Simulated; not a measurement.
# TaN (P-62m) under uniaxial strain along c, part 2 of 3

Aim: how do the optical modes of TaN (P-62m) shift and split under this strain?

DFT PBEsol, scalar-relativistic, plane waves, PAW; PAW set soft_1.

So far. Step 3 (Tight relaxation): The largest force component left is 0.029 meV/Å and the pressure is -0.004 GPa, within the tolerances set. The cell now holds 11.21 Å³/atom.

### Step 4. Zone-centre response at rest

Phonons follow from the second derivative of the energy, found here by linear response.

The modes at rest are the reference of the series.

input.yaml

```yaml
crystal:
  lattice:
    - [5.1776819493, 0.0, 0.0]
    - [-2.5888409747, 4.4840041008, 0.0]
    - [0.0, 0.0, 2.8960213983]
  atoms:
    - { symbol: "N", position: [0.3934597894, 0.0, 0.0] }
    - { symbol: "N", position: [0.6065402106, 0.6065402106, 0.0] }
    - { symbol: "N", position: [0.0, 0.3934597894, 0.0] }
    - { symbol: Ta, position: [0.3333333333, 0.6666666667, 0.5] }
    - { symbol: Ta, position: [0.6666666667, 0.3333333333, 0.5] }
    - { symbol: Ta, position: [0.0, 0.0, 0.0] }
kpoints:
  mp_grid: { grid: [9, 9, 12] }
hamiltonian:
  xc: pbesol
  pseudopotentials: { kind: paw, paw: { folder: soft_1 }, xc_functional: pbe }
scf:
  occupations: { method: methfessel_paxton, width: 0.2 }
output:
  eigenvalues: true
phonons:
  method: dfpt
```

Started as:

```
$ dft run input.yaml --threads 8 --pin off --max-ram 16384MiB --backend cpu --events-out ev --progress --plain --runs-dir out
```

Numbers of over 12 decimals in the logs are rounded to 6 here.

Output:

```text
zone centre: on kpoints.mp_grid the ground state, and the responses unless they are solved on pairs of k-points, stand on 287 of the mesh's 972 k-points, reduced under 2 symmetry operations, with k and −k counted as one. Each operation leaves every solved displacement unchanged or reverses it
[...]
Crystal: 6 atoms, lattice volume = 67.236 Å³
Basis set: ecut = 420 eV, 1287 PW (Γ), exchange–correlation on 72×72×40 points (8 copies of the dense FFT grid, shifted against one another)
Bands: 33, of which v1, the nominal top of the filled ones, is band 27 counted from 1 (26 counted from 0)
Symmetry: 12 space group operations
k-points: 287 of 972 (irreducible under 2 space group operations, time reversal used)
[...]
SCF iter   1: F=—  HF=-30566.440517 eV  |F-HF|=—  |Δ(HF+E_count)|=         —  Δρ=6.50e-2  dr2=3.54e0  ethr=3.10e-3  ⟨swp⟩=4.6  Hψ=36932  notcnv=0
[...]
SCF iter  10: F=-30565.746969 eV  HF=-30565.746969 eV  |F-HF|=1.09e-11  |Δ(HF+E_count)|=  1.46e-11  S|Δr|=    0.00e0  Δρ=1.21e-7  dr2=4.48e-12  ethr=1.00e-12  ⟨swp⟩=9.6  Hψ=52857  notcnv=0
the search or the solves at the SCF's close seem to have found levels that the self-consistency loop had missed (the run counts 2). By its estimate they hold under 1e-12 electrons; where the run keeps them, the occupations were computed again with them
SCF 1 converged in 10 iterations: F = -30565.746969 eV  dr2 = 4.48e-12
[...]
DFPT response loops at Γ: preconditioner auto → Kerker (q_TF=auto, 2.630 Å⁻¹) (partly filled bands, converged f_vac=0.000); β = 1.00, the filter's whole step (`scf.mixing.beta` (0.50) is not read by the response loops under this deck's `scf.mixing.preconditioner`; to damp them name `kerker` or `kerker_dos`, under which they read `scf.mixing.beta`, and type it under 1.00, their step now; both keys bind the ground state too); Broyden in place of MSR1
SCF converged after 10 iterations
[...]
Free energy (F): -30565.746969 eV
[...]
Internal energy: -30565.750157 eV  (E = F + TS)
E sigma→0 (E₀):  -30565.747766 eV
Entropy (-TS):   0.003188 eV (0.531 meV/atom)
Fermi energy:    19.815178 eV
[...]
--- Band table (eV; the first three rows and the last of 287) ---
  k-point 0: bands = [... 23 lower, 15.4452, 16.3837, 17.7721, 18.7855, 18.7855, 20.3175, 20.3175, 21.5754, ... 2 higher]
  k-point 1: bands = [... 23 lower, 15.0372, 16.6372, 18.1257, 18.4468, 18.4468, 20.7429, 20.7429, 21.6913, ... 2 higher]
  k-point 2: bands = [... 23 lower, 14.4596, 17.3842, 18.0390, 18.0390, 18.9486, 21.1876, 21.1876, 21.7236, ... 2 higher]
  k-point 286: bands = [... 23 lower, 15.6554, 16.4930, 17.5942, 18.6871, 20.8701, 21.3278, 22.5645, 22.5926, ... 2 higher]
--- Phonons (Γ-DFPT): 7 representative perturbations + reference, on 287 of 972 k-points (Σ response iterations 22) ---
  k mesh reduced under 2 symmetry operations, with k and −k counted as one. Each operation leaves every solved displacement unchanged or reverses it
  ASR residual: 3.439e-5 → 0.000e0 eV/Å²; symmetrization residual: 2.648e-6 eV/Å²
  ASR residual per site (eV/Å²): 3.28e-5 3.16e-5 3.16e-5 3.44e-5 3.44e-5 3.05e-5
  Γ frequencies (cm⁻¹): 0.00 0.00 0.00 148.26 189.08 189.35 189.35 231.15 231.15 579.03 579.03 596.21 601.73 601.73 619.57 652.77 652.77 703.91
  non-analytic LO–TO correction: not included (Born effective charges unavailable; polar crystals: no LO–TO splitting at Γ)
```

Run time: 66 s. Hardware: 8 threads of Arm Neoverse V2, shared host; peak memory 2.2 GiB.

The column dr2 measures how far the density is from self-consistency, as an energy; F and HF (Harris–Foulkes) agree once it is small.

Numbers from this step:

```yaml
sum_rule_residual_before_enforcement: 3.44e-5 eV/Å²
point_group: -6m2
highest_optical_mode_at_the_zone_centre_no_lo_to_term: 703.9 cm⁻¹
lowest_optical_zone_centre_mode: 148.3 cm⁻¹
```

Patterns of degenerate modes are one choice out of their space. The modes at Γ (shares of kinetic energy by element, %):

| mode | frequency (cm⁻¹) | symmetry | N % | Ta % |
| --- | --- | --- | --- | --- |
| 1 | 0.0 | acoustic | 7 | 93 |
| 2 | 0.0 | acoustic | 7 | 93 |
| 3 | 0.0 | acoustic | 7 | 93 |
| 4 | 148.3 | A2'' | 1 | 99 |
| 5 | 189.1 | A1'' | 0 | 100 |
| 6 | 189.3 | E' | 2 | 98 |
| 7 | 189.3 | E' | 2 | 98 |
| 8 | 231.2 | E' | 0 | 100 |
| 9 | 231.2 | E' | 0 | 100 |
| 10 | 579.0 | E'' | 100 | 0 |
| 11 | 579.0 | E'' | 100 | 0 |
| 12 | 596.2 | A2'' | 92 | 8 |
| 13 | 601.7 | E' | 94 | 6 |
| 14 | 601.7 | E' | 94 | 6 |
| 15 | 619.6 | A1' | 100 | 0 |
| 16 | 652.8 | E' | 96 | 4 |
| 17 | 652.8 | E' | 96 | 4 |
| 18 | 703.9 | A2' | 100 | 0 |

Displacements in mode 4 (148.3 cm⁻¹), the largest set to 1:
```
N1   0.00  0.00 -0.20
N2   0.00  0.00 -0.20
N3   0.00  0.00 -0.20
Ta4  0.00  0.00 -0.48
Ta5  0.00  0.00 -0.48
Ta6  0.00  0.00  1.00
```

Displacements in mode 15 (619.6 cm⁻¹), the largest set to 1:
```
N1   1.00  0.00  0.00
N2  -0.50 -0.87  0.00
N3  -0.50  0.87  0.00
Ta4  0.00  0.00  0.00
Ta5  0.00  0.00  0.00
Ta6  0.00  0.00  0.00
```

Before it was imposed, the acoustic sum rule was missed by 3.4e-5 eV/Å². Small misses are needed for a sound result but don't prove that mesh and cutoff are converged. The lowest optical mode is real, 148 cm⁻¹.

### Step 5. Relaxation of a member: uniaxial strain of +4 % along c

The cell takes a uniaxial strain of +4 % along c. The strained length and the angles are held, while the rest of the cell and the atoms relax.

input.yaml, the sections that differ from step 4:

```yaml
crystal:
  lattice:
    - [5.1438122749, 0.0, 0.0]
    - [-2.5719061375, 4.4546721024, 0.0]
    - [0.0, 0.0, 3.0118622542]
  atoms:
    - { symbol: "N", position: [0.3945549797, -3.5e-09, 0.0] }
    - { symbol: "N", position: [0.6054450249, 0.6054450249, 0.0] }
    - { symbol: "N", position: [-3.5e-09, 0.3945549797, 0.0] }
    - { symbol: Ta, position: [0.3333333318, 0.6666666636, 0.5] }
    - { symbol: Ta, position: [0.6666666636, 0.3333333318, 0.5] }
    - { symbol: Ta, position: [3.5e-09, 3.5e-09, 0.0] }
output:
  forces: true
  stress: true
  eigenvalues: true
relax:
  adjacent_minimum: "off"
  f_tol: 0.001
  max_steps: 60
  cell: { stress_tol: 0.01, fix: [c, angles] }
# kpoints, hamiltonian, scf: as in step 4
# phonons: removed
```

Output:

```text
[...]
- [5.133577, 2.8809980863520583e-11, 0]
    - [-2.566788, 4.445808, 0]
    - [0, 0, 3.0118622542]
  atoms:
    - { symbol: N, position: [0.394790, 9.247732806045701e-9, 0] }
    - { symbol: N, position: [0.605210, 0.605210, 0] }
    - { symbol: N, position: [9.247732746242576e-9, 0.394790, 0] }
    - { symbol: Ta, position: [0.333333, 0.666667, 0.5] }
    - { symbol: Ta, position: [0.666667, 0.333333, 0.5] }
    - { symbol: Ta, position: [-2.382099212816555e-8, -2.3820992128169584e-8, 0] }
[key lines of the parts left out:]
SCF converged after 5 iterations
Free energy (F): -30565.556614 eV
Fermi energy:    19.279195 eV
P = ⅓ Tr σ = -7.4160 GPa (-74.160 kbar)
```

It took 21 s on 8 threads; peak memory 0.66 GiB.

The steps of the relaxation:

| step | energy less that of the first step (eV) | largest force component (eV/Å) | pressure (GPa) | volume (Å³) |
| --- | --- | --- | --- | --- |
| 1 | 0.0000 | 0.0059 | -8.58 | 69.01 |
| 2 | -0.0014 | 0.0150 | -6.61 | 68.55 |
| 3 | -0.0017 | 0.0061 | -7.43 | 68.74 |
| 4 | -0.0017 | 0.0007 | -7.41 | 68.74 |
| 5* | -0.0013 | 0.0006 | -7.42 | 68.74 |

Relaxation steps marked * repeat the geometry before them on a plane-wave basis chosen anew for their cell, so energy and pressure can jump there.

| conventional cell, symmetrised | before | after | change |
| --- | --- | --- | --- |
| a (Å) | 5.144 | 5.134 | -0.2 % |
| b (Å) | 5.144 | 5.134 | -0.2 % |
| c (Å) | 3.012 | 3.012 | +0.0 % |
| volume (Å³/atom) | 11.50 | 11.46 | -0.4 % |

Final coordinates:

```
N Ta
1.0
     5.13358    0.00000    0.00000
    -2.56679    4.44581    0.00000
     0.00000    0.00000    3.01186
N Ta
3 3
Cartesian
  2.0267 0.0000 0.0000
  1.5534 2.6906 0.0000
  -1.0133 1.7552 0.0000
  0.0000 2.9639 1.5059
  2.5668 1.4819 1.5059
  0.0000 0.0000 0.0000
```

Numbers from this step:

| Property | Result |
| --- | --- |
| pressure | -7.416 GPa |
| volume per atom | 11.46 Å³ |

The largest force component left is 0.64 meV/Å.

### Step 6. Modes of this member: uniaxial strain of +4 % along c

The zone-centre modes follow for uniaxial strain of +4 % along c.

input.yaml, the sections that differ from step 5:

```yaml
crystal:
  lattice:
    - [5.1335766172, 0.0, 0.0]
    - [-2.5667883086, 4.4458077628, 0.0]
    - [0.0, 0.0, 3.0118622542]
  atoms:
    - { symbol: "N", position: [0.3947904676, 9.2e-09, 0.0] }
    - { symbol: "N", position: [0.6052095237, 0.6052095237, 0.0] }
    - { symbol: "N", position: [9.2e-09, 0.3947904676, 0.0] }
    - { symbol: Ta, position: [0.3333333504, 0.6666666729, 0.5] }
    - { symbol: Ta, position: [0.6666666729, 0.3333333504, 0.5] }
    - { symbol: Ta, position: [-2.38e-08, -2.38e-08, 0.0] }
output:
  eigenvalues: true
phonons:
  method: dfpt
# kpoints, hamiltonian, scf: as in step 5
# relax: removed
```

Output:

```text
[...]
Crystal: 6 atoms, lattice volume = 68.739 Å³
Basis set: ecut = 420 eV, 1313 PW (Γ), exchange–correlation on 72×72×48 points (8 copies of the dense FFT grid, shifted against one another)
Bands: 33, of which v1, the nominal top of the filled ones, is band 27 counted from 1 (26 counted from 0)
Symmetry: 12 space group operations
k-points: 287 of 972 (irreducible under 2 space group operations, time reversal used)
[...]
SCF iter   1: F=—  HF=-30566.168768 eV  |F-HF|=—  |Δ(HF+E_count)|=         —  Δρ=6.24e-2  dr2=3.15e0  ethr=3.10e-3  ⟨swp⟩=4.6  Hψ=36848  notcnv=0
[...]
SCF iter  10: F=-30565.556614 eV  HF=-30565.556614 eV  |F-HF|=7.28e-12  |Δ(HF+E_count)|=  3.27e-11  S|Δr|=    0.00e0  Δρ=1.16e-7  dr2=6.25e-12  ethr=1.00e-12  ⟨swp⟩=8.6  Hψ=53334  notcnv=0
[...]
SCF 1 converged in 10 iterations: F = -30565.556614 eV  dr2 = 6.25e-12
[...]
SCF converged after 10 iterations
[...]
Free energy (F): -30565.556614 eV
[...]
Internal energy: -30565.560869 eV  (E = F + TS)
E sigma→0 (E₀):  -30565.557678 eV
Entropy (-TS):   0.004255 eV (0.709 meV/atom)
Fermi energy:    19.279195 eV
[...]
--- Band table (eV; the first three rows and the last of 287) ---
  k-point 0: bands = [... 23 lower, 14.9641, 15.6513, 17.6951, 18.4335, 18.4335, 19.4003, 19.4003, 20.8626, ... 2 higher]
  k-point 1: bands = [... 23 lower, 14.4872, 16.0362, 17.9745, 17.9815, 17.9815, 19.9713, 19.9713, 20.9173, ... 2 higher]
  k-point 2: bands = [... 23 lower, 14.3345, 16.7713, 17.5148, 17.5148, 18.6746, 20.6085, 20.6085, 20.9753, ... 2 higher]
  k-point 286: bands = [... 23 lower, 15.4261, 16.0743, 17.0123, 18.3217, 20.3906, 20.8854, 21.7894, 22.1637, ... 2 higher]
[...]
ASR residual: 5.277e-5 → 0.000e0 eV/Å²; symmetrization residual: 3.068e-6 eV/Å²
  ASR residual per site (eV/Å²): 2.50e-5 2.18e-5 2.18e-5 5.23e-5 5.23e-5 5.28e-5
[...]
```

Run time: 67 s. Hardware: 8 threads; peak memory 2.3 GiB; 8.1 min of CPU time.

Numbers from this step:

* sum-rule residual before enforcement: 5.28e-5 eV/Å²
* highest optical mode at the zone centre (no LO-TO term): 690.6 cm⁻¹
* lowest optical zone-centre mode: 143.2 cm⁻¹

Patterns of degenerate modes are one choice out of their space. Modes at Γ, with each element's share of the kinetic energy:

| mode | frequency (cm⁻¹) | symmetry | N % | Ta % |
| --- | --- | --- | --- | --- |
| 1 | 0.0 | acoustic | 7 | 93 |
| 2 | 0.0 | acoustic | 7 | 93 |
| 3 | 0.0 | acoustic | 7 | 93 |
| 4 | 143.2 | A2'' | 0 | 100 |
| 5 | 174.3 | A1'' | 0 | 100 |
| 6 | 189.7 | E' | 2 | 98 |
| 7 | 189.7 | E' | 2 | 98 |
| 8 | 225.1 | E' | 0 | 100 |
| 9 | 225.1 | E' | 0 | 100 |
| 10 | 536.8 | E'' | 100 | 0 |
| 11 | 536.8 | E'' | 100 | 0 |
| 12 | 540.2 | A2'' | 92 | 8 |
| 13 | 563.2 | E' | 95 | 5 |
| 14 | 563.2 | E' | 95 | 5 |
| 15 | 629.7 | A1' | 100 | 0 |
| 16 | 661.0 | E' | 96 | 4 |
| 17 | 661.0 | E' | 96 | 4 |
| 18 | 690.6 | A2' | 100 | 0 |

The lowest optical mode is real, 143 cm⁻¹, and the highest lies at 690.6 cm⁻¹.

### Step 7. A member of the series: uniaxial strain of -4 % along c

The cell takes a uniaxial strain of -4 % along c. The strained length and the angles are held, while the rest of the cell and the atoms relax.

input.yaml, the sections that differ from step 6:

```yaml
crystal:
  lattice:
    - [5.2139351759, 0.0, 0.0]
    - [-2.606967588, 4.515400316, 0.0]
    - [0.0, 0.0, 2.7801805423]
  atoms:
    - { symbol: "N", position: [0.3919963852, 2.75e-08, 0.0] }
    - { symbol: "N", position: [0.6080035811, 0.6080035811, 0.0] }
    - { symbol: "N", position: [2.75e-08, 0.3919963852, 0.0] }
    - { symbol: Ta, position: [0.3333333439, 0.6666666968, 0.5] }
    - { symbol: Ta, position: [0.6666666968, 0.3333333439, 0.5] }
    - { symbol: Ta, position: [-3.45e-08, -3.45e-08, 0.0] }
output:
  forces: true
  stress: true
  eigenvalues: true
relax:
  adjacent_minimum: "off"
  f_tol: 0.001
  max_steps: 60
  cell: { stress_tol: 0.01, fix: [c, angles] }
# kpoints, hamiltonian, scf: as in step 6
# phonons: removed
```

Output:

```text
[...]
Crystal: 6 atoms, lattice volume = 65.454 Å³
Basis set: ecut = 420 eV, 1275 PW (Γ), exchange–correlation on 72×72×40 points (8 copies of the dense FFT grid, shifted against one another)
Bands: 33, of which v1, the nominal top of the filled ones, is band 27 counted from 1 (26 counted from 0)
Symmetry: 4 space group operations
k-points: 175 of 972 (time reversal used)
[...]
- [5.226348, 2.893619415174409e-11, 0.0]
    - [-2.613174, 4.526150, 0.0]
    - [0.0, 0.0, 2.7801805423]
  atoms:
    - { symbol: N, position: [0.391442, -3.7325753886250537e-8, 0.0] }
    - { symbol: N, position: [0.608559, 0.608559, 0.0] }
    - { symbol: N, position: [-3.7325753904360326e-8, 0.391442, 0.0] }
    - { symbol: Ta, position: [0.333333, 0.666667, 0.5] }
    - { symbol: Ta, position: [0.666667, 0.333333, 0.5] }
    - { symbol: Ta, position: [5.0494932481613386e-8, 5.049493248162499e-8, 0.0] }
[key lines of the parts left out:]
SCF converged after 5 iterations
Free energy (F): -30565.518895 eV
Fermi energy:    20.320126 eV
P = ⅓ Tr σ = 9.3515 GPa (93.515 kbar)
```

Wall time 29 s (8 threads); peak memory 0.65 GiB; 3.8 min of CPU time.

The steps of the relaxation:

| step | energy less that of the first step (eV) | largest force component (eV/Å) | pressure (GPa) | volume (Å³) |
| --- | --- | --- | --- | --- |
| 1 | 0.0000 | 0.0300 | 10.99 | 65.45 |
| 2 | -0.0008 | 0.0004 | 8.58 | 65.91 |
| 3 | -0.0014 | 0.0043 | 9.33 | 65.77 |
| 4 | -0.0014 | 0.0010 | 9.35 | 65.76 |
| 5 | -0.0014 | 0.0000 | 9.35 | 65.76 |
| 6* | -0.0020 | 0.0000 | 9.36 | 65.76 |
| 7 | -0.0020 | 0.0000 | 9.35 | 65.77 |
| 8* | -0.0020 | 0.0000 | 9.35 | 65.77 |

Relaxation steps marked * repeat the geometry before them on a plane-wave basis chosen anew for their cell, so energy and pressure can jump there.

| conventional cell, symmetrised | before | after | change |
| --- | --- | --- | --- |
| a (Å) | 5.214 | 5.226 | +0.2 % |
| b (Å) | 5.214 | 5.226 | +0.2 % |
| c (Å) | 2.780 | 2.780 | -0.0 % |
| volume (Å³/atom) | 10.91 | 10.96 | +0.5 % |

The relaxed structure:

```xyz
6
Lattice="5.2263 0.0000 0.0000 -2.6132 4.5262 0.0000 0.0000 0.0000 2.7802" Properties=species:S:1:pos:R:3 pbc="T T T"
N     2.0458    0.0000    0.0000
N     1.5903    2.7544    0.0000
N    -1.0229    1.7717    0.0000
Ta    0.0000    3.0174    1.3901
Ta    2.6132    1.5087    1.3901
Ta    0.0000    0.0000    0.0000
```

This step gave:

```
pressure        : 9.352 GPa
volume per atom : 10.96 Å³
```

The largest force component left is 0.0058 meV/Å.

(Continued in part 3 of 3.)

[Logs are printed without paths, hosts, clocks, repeated set-up lines and the standing remarks that a program may print on its own settings, such as how far it seeks lower states.]

[Hosts, paths, dates, database ids (printed as entryN), source tags and the programs' standing remarks are cut or masked in the printed files.]
